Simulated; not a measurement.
# How CsPt (hypothetical, P-6m2) expands on warming

How much does CsPt (hypothetical) expand with temperature? The crystal structure is hypothetical: it was made by swapping elements on a known structure type.

Program: an electronic-structure code. Level of theory: DFT PBE, scalar-relativistic, plane waves, PAW. Results are calculated unless marked as measured.

**1. Starting point**

The structure is hexagonal, space group P-6m2 (No. 187). The conventional cell has a = 3.865 Å, b = 3.865 Å, c = 5.988 Å, α = 90.00°, β = 90.00°, γ = 120.00°. Cs has 6 Pt at 3.73 Å and 6 Cs at 3.87 Å nearest. Nearest to Pt lie 6 Cs at 3.73 Å. Farther neighbours are not listed.

**2. A first coarse run**

A cheap single point shows whether the cell is a metal or an insulator and how far it is from rest; that sets the k-mesh and the occupations of what follows.

File input.yaml:

```yaml
crystal:
  lattice:
    - [3.86544, 0.0, 0.0]
    - [-1.93272, 3.34757, 0.0]
    - [0.0, 0.0, 5.98803]
  atoms:
    - { symbol: Cs, position: [0.0, 0.0, 0.5] }
    - { symbol: Pt, position: [0.6666666667, 0.3333333333, 0.0] }
kpoints:
  mp_grid: { grid: [6, 6, 4] }
hamiltonian:
  xc: pbe
scf:
  occupations: { method: gaussian, width: 0.1 }
output:
  forces: true
  stress: true
  eigenvalues: true
```

On the command line:

```
$ dft run input.yaml --threads 4 --pin off --max-ram 8192MiB --backend cpu --events-out ev --progress --plain --runs-dir out
```

Numbers of over 12 decimals in the logs are rounded to 6 here.

The program printed:

```text
Engine: dft, x86_64-unknown-linux-gnu
Pseudopotentials: kind: paw
Pseudopotential: Cs, paw, valence charge 9, recommended cutoff 420 eV (normal), Cs.paw
Pseudopotential: Pt, paw, valence charge 18, recommended cutoff 420 eV (normal), Pt.paw
Functional definition: PBE
  parameter kappa = 0.804
  parameter beta = 0.066725
  exchange = pbe_x(kappa = kappa, mu = beta*pi^2/3)
  correlation = pbe_c(beta = beta)
Crystal: 2 atoms, lattice volume = 77.484 Å³
Basis set: ecut = 420 eV, 1497 PW (Γ), exchange–correlation on 54×54×90 points (8 copies of the dense FFT grid, shifted against one another)
Bands: 18, of which v1, the nominal top of the filled ones, is band 14 counted from 1 (13 counted from 0)
Symmetry: 12 space group operations
Space group: P-6m2 (ITA 187), of the structure as read, at distance tolerance 4.3e-5 Å
k-points: 21 of 144 (time reversal used)
Non-local potential: Cs, projectors of the file, l = 0: 3, l = 1: 2, l = 2: 2, l = 3: 2
Non-local potential: Pt, projectors of the file, l = 0: 3, l = 1: 2, l = 2: 2, l = 3: 1
PAW form: soft (Blöchl's): semilocal exchange-correlation on the pseudo side does not see the compensation charge
PAW one-centre angular grid: Cs, 194 points (default); XC on 64 Gauss nodes
PAW one-centre angular grid: Pt, 590 points (default); XC on 64 Gauss nodes
Initial density: superposition of atomic densities (neutral atoms: chi_scale 0, normalization atom), corrected by the library's trained network
Initial wavefunctions: pseudopotential atomic-orbital guess
Functional: x = pbe(κ = 0.804, μ = 0.219515), c = pbe(β = 0.066725)
SCF iter   1: F=—  HF=-18192.104564 eV  |F-HF|=—  |Δ(HF+E_count)|=         —  Δρ=2.14e-3  dr2=6.15e-3  ethr=1.77e-3  ⟨swp⟩=6.1  Hψ=2008  notcnv=0
preconditioner: auto → Resta (q_TF=auto, 2.289 Å⁻¹)  ε∞=6.7  [insulator: Δε(μ)=0.598 eV  Ē_g=7.259 eV  σ=0.100 eV  W_gap=0.68  n_scr=22 (ndim 8)  ℏωp=17.4 eV  f_vac=0.002  D(μ)=0.93/eV (n_scr^D=2)  ε∞_Penn≈6.7]
SCF iter   2: F=—  HF=-18192.104936 eV  |F-HF|=—  |Δ(HF+E_count)|=   3.72e-4  Δρ=1.01e-3  dr2=1.12e-3  ethr=2.28e-5  ⟨swp⟩=1.3  Hψ=559  notcnv=0
SCF iter   3: F=—  HF=-18192.105134 eV  |F-HF|=—  |Δ(HF+E_count)|=   1.99e-4  Δρ=3.52e-4  dr2=3.09e-4  ethr=4.16e-6  ⟨swp⟩=1.8  Hψ=467  notcnv=0
SCF iter   4: F=—  HF=-18192.105131 eV  |F-HF|=—  |Δ(HF+E_count)|=   2.66e-6  Δρ=1.23e-4  dr2=4.54e-5  ethr=1.14e-6  ⟨swp⟩=2.0  Hψ=433  notcnv=0
SCF iter   5: F=—  HF=-18192.105125 eV  |F-HF|=—  |Δ(HF+E_count)|=   6.55e-6  Δρ=2.64e-5  dr2=1.29e-6  ethr=1.68e-7  ⟨swp⟩=2.1  Hψ=484  notcnv=0
SCF iter   6: F=-18192.105125 eV  HF=-18192.105125 eV  |F-HF|=5.91e-9  |Δ(HF+E_count)|=   2.24e-7  Δρ=7.61e-6  dr2=8.96e-8  ethr=3.70e-10  ⟨swp⟩=5.2  Hψ=1962  notcnv=0
SCF 1 converged in 6 iterations: F = -18192.105125 eV  dr2 = 8.96e-8
  greatest PAW one-centre occupation: 1.000 electrons in one spin orbital (limit 2), on the Pt atom at site 1 (counted from 0), in its partial waves of l = 0
SCF converged after 6 iterations
Free energy (F): -18192.105125 eV
Harris-Foulkes:  -18192.105125 eV  (|F-HF|=5.91e-9)
Internal energy: -18192.100514 eV  (E = F + TS)
E sigma→0 (E₀):  -18192.102820 eV
Entropy (-TS):   -0.004611 eV (-2.306 meV/atom)
Fermi energy:    7.155445 eV
--- Per-component energies (eV) ---
  E_band       = -408.385510
  E_kinetic    = 779.837548
  E_local      = -3128.072605  (includes V_loc(G=0)·N_el)
  E_nonlocal   = 233.138421
  E_hartree    = 1221.655911
  E_xc         = -433.265845
  E_vxc        = -425.212837  (∫ρ·V_xc dr)
  E_paw        = -14522.011028  (= ΣΔE_a)
  E_vpaw       = -311.392804  (= ΣTr[D̂ρ^β])
  E_aug_tail   = 0.000194  (compensation charges beyond the density's cutoff)
  E_ewald      = -2343.383110
  E_smearing   = -0.004611  (= −TS)
  E_closure    = -0.000000  (closes the sum)
  Σ components = -18192.105125   (vs F -18192.105125, Δ=0.00e0)
--- Forces (eV/Å), atoms counted from 1 ---
  atom   1  Cs    -0.00000000    -0.00000000     0.00000000
  atom   2  Pt    -0.00000000    -0.00000000     0.00000000
  max |Σ_I F_I| component: 4.63e-17 eV/Å
--- Stress (GPa, compression-positive) ---
       -3.189570       0.000000      -0.000000
        0.000000      -3.189570       0.000000
       -0.000000       0.000000      -5.867744
  P = ⅓ Tr σ = -4.0823 GPa (-40.823 kbar)
--- Band table (eV; the first three rows and the last of 21) ---
  k-point 0: bands = [... 10 lower, 6.4617, 6.4617, 6.7637, 6.7637, 9.4404, 11.0731, 11.9509, 11.9509]
  k-point 1: bands = [... 10 lower, 6.4497, 6.4497, 6.7664, 6.7664, 8.7538, 10.8519, 12.0562, 12.0562]
  k-point 2: bands = [... 10 lower, 6.4393, 6.5506, 6.7672, 6.7672, 7.7832, 10.7010, 12.1791, 12.1791]
  k-point 20: bands = [... 10 lower, 6.4400, 6.4497, 6.5725, 7.9111, 9.6686, 11.0124, 11.8106, 11.9865]
```

Wall time 1.5 s (4 threads of Intel Xeon 6975P-C (Granite Rapids), shared host); peak memory 0.43 GiB.

In the SCF lines HF is the Harris–Foulkes energy and dr2 the Hartree energy of the density residual, in eV; the loop may stop once dr2 is under the threshold and the program's other checks hold. Hψ counts applications of the Hamiltonian.

This step gave:

```
pressure          : -4.082 GPa
volume per atom   : 38.74 Å³
gap on the k-mesh : 0 eV
```

The start is under -4.1 GPa at this level and looks like a metal on this mesh.

**3. Finding the static equilibrium**

The vibrations must be taken about the equilibrium of this functional, not about the starting cell, so the structure is relaxed.

input.yaml, the sections that differ from step 2:

```yaml
kpoints:
  mp_grid: { grid: [12, 12, 8] }
output:
  forces: true
  stress: true
  eigenvalues: true
  write_density: true
  write_potential: true
  elf: true
  volumetric_format: npy
relax:
  adjacent_minimum: "off"
  f_tol: 0.005
  max_steps: 80
  cell: { stress_tol: 0.05 }
# crystal, hamiltonian, scf: as in step 2
```

The program printed:

```text
[...]
Crystal: 2 atoms, lattice volume = 77.484 Å³
Basis set: ecut = 420 eV, 1497 PW (Γ), exchange–correlation on 54×54×90 points (8 copies of the dense FFT grid, shifted against one another)
Bands: 18, of which v1, the nominal top of the filled ones, is band 14 counted from 1 (13 counted from 0)
Symmetry: 12 space group operations
[...]
k-points: 95 of 1152 (time reversal used)
[...]
SCF iter   1: F=—  HF=-18192.076138 eV  |F-HF|=—  |Δ(HF+E_count)|=         —  Δρ=2.94e-3  dr2=9.81e-3  ethr=1.77e-3  ⟨swp⟩=6.1  Hψ=9107  notcnv=0
[...]
SCF iter   7: F=-18192.076124 eV  HF=-18192.076124 eV  |F-HF|=2.02e-8  |Δ(HF+E_count)|=   3.42e-7  Δρ=9.28e-6  dr2=9.59e-8  ethr=3.70e-10  ⟨swp⟩=8.1  Hψ=12061  notcnv=0
SCF 1 converged in 7 iterations: F = -18192.076124 eV  dr2 = 9.59e-8
[...]
relax step   1: F+E_penalty+E_count = -18192.07612417 eV  Δ(F+E_penalty+E_count) = +0.000e0 eV  max|allowed force component| = 1.156e-17 eV/Å  Δτ_max = 0.0000 Å  P = -3.951 GPa  Ω = 77.484 Å³  (7 SCF iters, dr2 threshold 1.00e-7 eV, accepted)
Crystal: 2 atoms, lattice volume = 70.906 Å³
Basis set: ecut = 420 eV, 1399 PW (Γ), exchange–correlation on 54×54×90 points (8 copies of the dense FFT grid, shifted against one another)
[...]
iter 1 solved again at ethr=5.16e-4 eV; its pass at ethr=3.10e-3 eV (dr2=1.39e-1 eV) is discarded
[...]
SCF iter   7: F=-18192.240334 eV  HF=-18192.240334 eV  |F-HF|=7.41e-8  |Δ(HF+E_count)|=   1.37e-6  Δρ=1.22e-5  dr2=1.23e-7  ethr=7.41e-10  ⟨swp⟩=10.7  Hψ=13318  notcnv=0
SCF 2 converged in 7 iterations: F = -18192.240334 eV  dr2 = 1.23e-7
relax step   2: F+E_penalty+E_count = -18192.24033396 eV  Δ(F+E_penalty+E_count) = -1.642e-1 eV  max|allowed force component| = 1.735e-17 eV/Å  Δτ_max = 0.0000 Å  P = -3.081 GPa  Ω = 70.906 Å³  energy of the carried Pulay correction = +4.729e-4 eV  (7 SCF iters, dr2 threshold 2.00e-7 eV, accepted)
Crystal: 2 atoms, lattice volume = 61.100 Å³
Basis set: ecut = 420 eV, 1147 PW (Γ), exchange–correlation on 54×54×90 points (8 copies of the dense FFT grid, shifted against one another)
[...]
SCF iter   8: F=-18192.368351 eV  HF=-18192.368351 eV  |F-HF|=2.75e-9  |Δ(HF+E_count)|=   1.88e-7  Δρ=5.68e-6  dr2=2.57e-8  ethr=7.41e-10  ⟨swp⟩=9.4  Hψ=11992  notcnv=0
SCF 3 converged in 8 iterations: F = -18192.368351 eV  dr2 = 2.57e-8
relax step   3: F+E_penalty+E_count = -18192.36835081 eV  Δ(F+E_penalty+E_count) = -1.280e-1 eV  max|allowed force component| = 2.313e-18 eV/Å  Δτ_max = 0.0000 Å  P = -0.658 GPa  Ω = 61.100 Å³  energy of the carried Pulay correction = +1.290e-3 eV  (8 SCF iters, dr2 threshold 2.00e-7 eV, accepted)
[...]
relax step   4: F+E_penalty+E_count = -18192.40454816 eV  Δ(F+E_penalty+E_count) = -3.620e-2 eV  max|allowed force component| = 1.619e-17 eV/Å  Δτ_max = 0.0000 Å  P = +1.043 GPa  Ω = 55.970 Å³  energy of the carried Pulay correction = +1.794e-3 eV  (7 SCF iters, dr2 threshold 2.00e-7 eV, accepted)
[...]
relax step   5: F+E_penalty+E_count = -18192.41186607 eV  Δ(F+E_penalty+E_count) = -7.318e-3 eV  max|allowed force component| = 2.544e-17 eV/Å  Δτ_max = 0.0000 Å  P = -0.124 GPa  Ω = 57.071 Å³  energy of the carried Pulay correction = +1.705e-3 eV  (7 SCF iters, dr2 threshold 2.00e-7 eV, accepted)
[...]
relax step   6: F+E_penalty+E_count = -18192.41283312 eV  Δ(F+E_penalty+E_count) = -9.671e-4 eV  max|allowed force component| = 3.238e-17 eV/Å  Δτ_max = 0.0000 Å  P = -0.090 GPa  Ω = 57.326 Å³  energy of the carried Pulay correction = +1.674e-3 eV  (6 SCF iters, dr2 threshold 2.00e-7 eV, accepted)
[...]
relax step   7: F+E_penalty+E_count = -18192.41292094 eV  Δ(F+E_penalty+E_count) = -8.782e-5 eV  max|allowed force component| = 5.493e-17 eV/Å  Δτ_max = 0.0000 Å  P = -0.006 GPa  Ω = 57.137 Å³  energy of the carried Pulay correction = +1.693e-3 eV  (6 SCF iters, dr2 threshold 2.97e-8 eV, accepted)
Basis set: ecut = 420 eV, 1099 PW (Γ), exchange–correlation on 48×48×80 points (8 copies of the dense FFT grid, shifted against one another)
[...]
SCF iter   7: F=-18192.410986 eV  HF=-18192.410986 eV  |F-HF|=3.64e-12  |Δ(HF+E_count)|=    0.00e0  Δρ=3.61e-8  dr2=8.49e-13  ethr=1.00e-12  ⟨swp⟩=5.0  Hψ=6407  notcnv=0
SCF 8 converged in 7 iterations: F = -18192.410986 eV  dr2 = 8.49e-13
relax step   8: F+E_penalty+E_count = -18192.41098582 eV  Δ(F+E_penalty+E_count) = +1.935e-3 eV  max|allowed force component| = 5.493e-17 eV/Å  Δτ_max = 0.0000 Å  P = -0.014 GPa  Ω = 57.137 Å³  stress off target by 1.75e-2 GPa  SCF on the basis re-selected at this cell (its energy is not comparable with the rows above)  (7 SCF iters)
basis re-selected at this cell: Δ(F+E_penalty+E_count) = +1.935e-3 eV, ΔP = -0.008 GPa vs the last step (what re-selecting the basis moved, of the pressure what is left beyond the Pulay correction that the steps carried, after the strain that the cell walked since its last selection, with what the two solves' SCF thresholds leave and, on support functions, any second-order correction that the steps lacked; it is no measure of the basis error at this ecutwfc). The dense FFT grid was sized anew with the basis: this SCF ran on 24×24×40 points, the steps before it on 27×27×45, so part of this shift can come from that change (see relax.cell in the input reference). [rest of the remark cut]
SCF converged after 7 iterations
Free energy (F): -18192.410986 eV
[...]
Internal energy: -18192.402997 eV  (E = F + TS)
E sigma→0 (E₀):  -18192.406992 eV
Entropy (-TS):   -0.007988 eV (-3.994 meV/atom)
Fermi energy:    11.361300 eV
[...]
--- Stress (GPa, compression-positive) ---
       -0.017484       0.000000      -0.000000
        0.000000      -0.017484      -0.000000
       -0.000000      -0.000000      -0.006695
  P = ⅓ Tr σ = -0.0139 GPa (-0.139 kbar)
--- Band table (eV; the first three rows and the last of 95) ---
  k-point 0: bands = [... 10 lower, 9.9232, 9.9232, 10.4732, 10.4732, 13.8747, 16.0606, 16.3428, 16.3428]
  k-point 1: bands = [... 10 lower, 9.9167, 9.9167, 10.4763, 10.4763, 13.8089, 15.6740, 16.3788, 16.3788]
  k-point 2: bands = [... 10 lower, 9.9019, 9.9019, 10.4825, 10.4825, 13.5384, 14.8715, 16.4724, 16.4724]
  k-point 94: bands = [... 10 lower, 9.7428, 9.8682, 10.0899, 12.3620, 13.5214, 16.3333, 16.9181, 17.1047]
--- Relaxed structure (7 steps of the walk, 7 accepted, 1 SCFs on fresh bases) ---
  F+E_penalty+E_count = -18192.41098582 eV   max|allowed force component| = 5.493e-17 eV/Å   (the final SCF, on the basis selected at the relaxed cell)
  cell:  # Å, volume = 57.1372 Å³
    - [3.438927, -4.735244926512664e-17, 0]
    - [-1.719464, 2.978199, 0]
    - [0, 0, 5.578822]
  atoms:
    - { symbol: Cs, position: [-2.7755575615628914e-17, 0, 0.5] }
    - { symbol: Pt, position: [0.666667, 0.333333, 0] }
```

Elapsed: 15 s, on 4 threads; peak memory 0.59 GiB; 58 s of CPU time.

Step by step:

```tsv
step	energy less that of the first step (eV)	largest force component (eV/Å)	pressure (GPa)	volume (Å³)
1	0.0000	0.0000	-3.95	77.48
2	-0.1642	0.0000	-3.08	70.91
3	-0.2922	0.0000	-0.66	61.10
4	-0.3284	0.0000	1.04	55.97
5	-0.3357	0.0000	-0.12	57.07
6	-0.3367	0.0000	-0.09	57.33
7	-0.3368	0.0000	-0.01	57.14
8*	-0.3349	0.0000	-0.01	57.14
```

Relaxation steps marked * repeat the geometry before them on a plane-wave basis chosen anew for their cell, so energy and pressure can jump there.

The run keeps the 12 symmetry operations that it works with, so distortions that break them were not tested.

```tsv
conventional cell, symmetrised	before	after	change
a (Å)	3.865	3.439	-11.0 %
b (Å)	3.865	3.439	-11.0 %
c (Å)	5.988	5.579	-6.8 %
volume (Å³/atom)	38.74	28.57	-26.3 %
```

The relaxed structure:

```
Cs Pt
1.0
     3.43893    0.00000    0.00000
    -1.71946    2.97820    0.00000
     0.00000    0.00000    5.57882
Cs Pt
1 1
Direct
  0.00000 0.00000 0.50000
  0.66667 0.33333 0.00000
```

This step gave:

| Property | Result |
| --- | --- |
| pressure | -0.01389 GPa |
| volume per atom | 28.57 Å³ |

Valence density in the ac plane at fractional y = 0.333, with atoms of Pt within 0.2 Å of it. It is the smooth field of the valence electrons, not physical close to the nuclei.

Ten steps, logarithmic in the rise over the least value, from '0' (0 e/Å³) to '9' (12 e/Å³), each cell a mean:
```
21112368999874
21011357888764
10001235677643
10000123444332
00000012222211
00000001111110
11111000000000
12222100000001
23332210000011
33333210000012
33443220000012
33433210000012
23333210000011
22222110000001
11111100000000
00000001111100
00000011222211
00000123343321
10001235666542
21001347888764
21112358999874
21112468999975
```
Columns run along a (3.4 Å), rows up along c (5.6 Å). Atoms in or near the plane, at fractional coordinates: Pt at (0.67, 0.00).

Electrostatic potential energy in the ac plane at fractional y = 0.333, with atoms of Pt within 0.2 Å of it. With pseudopotentials it is smooth inside the atoms' cores, unlike the true potential.

Ten even steps from '_' (-61 eV) to '@' (15 eV), each cell a mean:
```
@@@@@@@@@@%%++..________--##
@@@@@@@@@@@@##--..__..--++%%
@@@@@@@@@@@@%%**++====**##@@
@@@@@@@@@@@@@@%%%%##%%%%@@@@
@@@@@@@@@@@@@@@@@@@@@@@@@@@@
@@@@@@@@@@@@@@@@@@@@@@@@@@@@
@@@@@@@@@@@@@@@@@@@@@@@@@@@@
@@%%%%%%%%@@@@@@@@@@@@@@@@@@
%%%%##%%%%%%@@@@@@@@@@@@@@@@
%%########%%%%@@@@@@@@@@@@%%
####**####%%%%@@@@@@@@@@@@%%
%%########%%%%@@@@@@@@@@@@%%
%%%%####%%%%@@@@@@@@@@@@@@%%
%%%%%%%%%%@@@@@@@@@@@@@@@@@@
@@@@@@@@@@@@@@@@@@@@@@@@@@@@
@@@@@@@@@@@@@@@@@@@@@@@@@@@@
@@@@@@@@@@@@@@@@@@@@@@@@@@@@
@@@@@@@@@@@@@@@@%%%%%%@@@@@@
@@@@@@@@@@@@%%##++++++**%%@@
@@@@@@@@@@@@##==::....--**%%
@@@@@@@@@@%%**::______..==##
@@@@@@@@@@%%++..________--**
```
Columns run along a (3.4 Å; values clipped at the 3rd and 97th percentile), rows up along c (5.6 Å). Atoms in or near the plane, at fractional coordinates: Pt at (0.67, 0.00).

ELF in the ac plane at fractional y = 0.333, with atoms of Pt within 0.2 Å of it. It is the smooth field of the valence electrons, not physical close to the nuclei.

Ten even steps from '_' (0.03) to '@' (0.88), each cell a mean:
```
::::::::::--==**########**--
::::::::::--==**********++--
::::....::--==++++++++++==--
::........::--==========----
..________..::------------::
____....____..::------::....
..------::..__..........__..
++**####++--..__________..::
##@@@@@@%%**--__________::++
@@@@@@@@@@%%++..________--**
@@@@@@@@@@%%++..______..--##
@@@@@@@@@@%%++..________--**
%%@@@@@@%%**--..________::++
++##%%##**==::__________..--
::--====--....__......____..
__......____..::::----::....
..________..::----------::..
....__....::----========----
::......::----==++++++++==--
::::::::::--==**********++--
::::::::::--==**########++--
::::::::::--++##########**==
```
Columns run along a (3.4 Å), rows up along c (5.6 Å). Atoms in or near the plane, at fractional coordinates: Pt at (0.67, 0.00).

The relaxation ends with a pressure of -0.01 GPa.

[end of part 1 of 4]

[Logs are printed without paths, hosts, clocks, repeated set-up lines and the standing remarks that a program may print on its own settings, such as how far it seeks lower states.]

[Hosts, paths, dates, database ids (printed as entryN), source tags and the programs' standing remarks are cut or masked in the printed files.]

[A step with changed settings may run another functional than the one named; its input shows which.]
